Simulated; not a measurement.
Entries from a set of simulations; values are calculated unless marked as measured.

### Simulated STM of 1T-MnSTe, 2 layers, AA

The cell holds 6 atoms: 2 Te, 2 Mn and 2 S. Cell: a = 3.559 Å, b = 3.559 Å, c = 26.109 Å, α = 90.0°, β = 90.0°, γ = 120.0°. Vacuum lies along c.

| Item | Value |
| --- | --- |
| method | plane-wave DFT, r2SCAN-D4, built-in PAW; Tersoff-Hamann images (and 1 further level or step) |
| program | unnamed code |
| settings of one run | cutoff 500 eV, 18×18×1 k-mesh, smearing width 0.05 eV, collinear spin, surface 1T-MnSTe, 2 layers, AA, biases (-1.2, -2, -2.8, 1.2, 2, 2.8) V, heights (3, 5) Å, starting moments -0.19 3.33 -0.04 0.19 -3.25 0.06 μB |
| cost | 4 runs, 9.8 min in all on 4 threads of Arm Neoverse V2, shared host (the runs of this entry) |
| notes | In doubt: warnings of the run leave room for a lower electronic state, so energies may not be the lowest and differences between runs may mislead. The run is spin-polarised, with a total moment of 0.12 μB a cell (absolute 8.05). The program’s warnings: other magnetic order, stability check not made and xc potential rough in thin density. Spin-orbit coupling is left out, which matters for the bands of elements this heavy. The program flags that a lower electronic or magnetic state may exist in some of these runs, so differences between them are in doubt. |
| work function | 5.97 eV |
| filled states, sample bias -1.2 V, setpoint the mean density at 3 Å | corrugation 0.35 Å, highest over S |
| filled states, sample bias -1.2 V, setpoint the mean density at 5 Å | corrugation 0.069 Å, highest over S |
| filled states, sample bias -2 V, setpoint the mean density at 3 Å | corrugation 0.46 Å, highest over S |
| filled states, sample bias -2 V, setpoint the mean density at 5 Å | corrugation 0.10 Å, highest over S |
| filled states, sample bias -2.8 V, setpoint the mean density at 3 Å | corrugation 0.48 Å, highest over S |
| filled states, sample bias -2.8 V, setpoint the mean density at 5 Å | corrugation 0.11 Å, highest over S |
| empty states, sample bias +1.2 V, setpoint the mean density at 3 Å | corrugation 0.30 Å, highest over S |
| empty states, sample bias +1.2 V, setpoint the mean density at 5 Å | corrugation 0.094 Å, highest over S |
| empty states, sample bias +2 V, setpoint the mean density at 3 Å | corrugation 0.29 Å, highest over S |
| empty states, sample bias +2 V, setpoint the mean density at 5 Å | corrugation 0.075 Å, highest over S |
| empty states, sample bias +2.8 V, setpoint the mean density at 3 Å | corrugation 0.26 Å, highest over S |
| empty states, sample bias +2.8 V, setpoint the mean density at 5 Å | corrugation 0.044 Å, highest over S |

The bright spots lie over S in the filled states and over S in the empty states, with corrugations from 0.044 to 0.48 Å. Between 3 and 5 Å the density falls as exp(−2κz) with κ from 1.13 to 1.45 Å⁻¹, so the current drops by a factor of 9.6 to 18 per ångström.

[Hosts, paths, dates, database ids (printed as entryN), source tags and the programs' standing remarks are cut or masked in the printed files.]
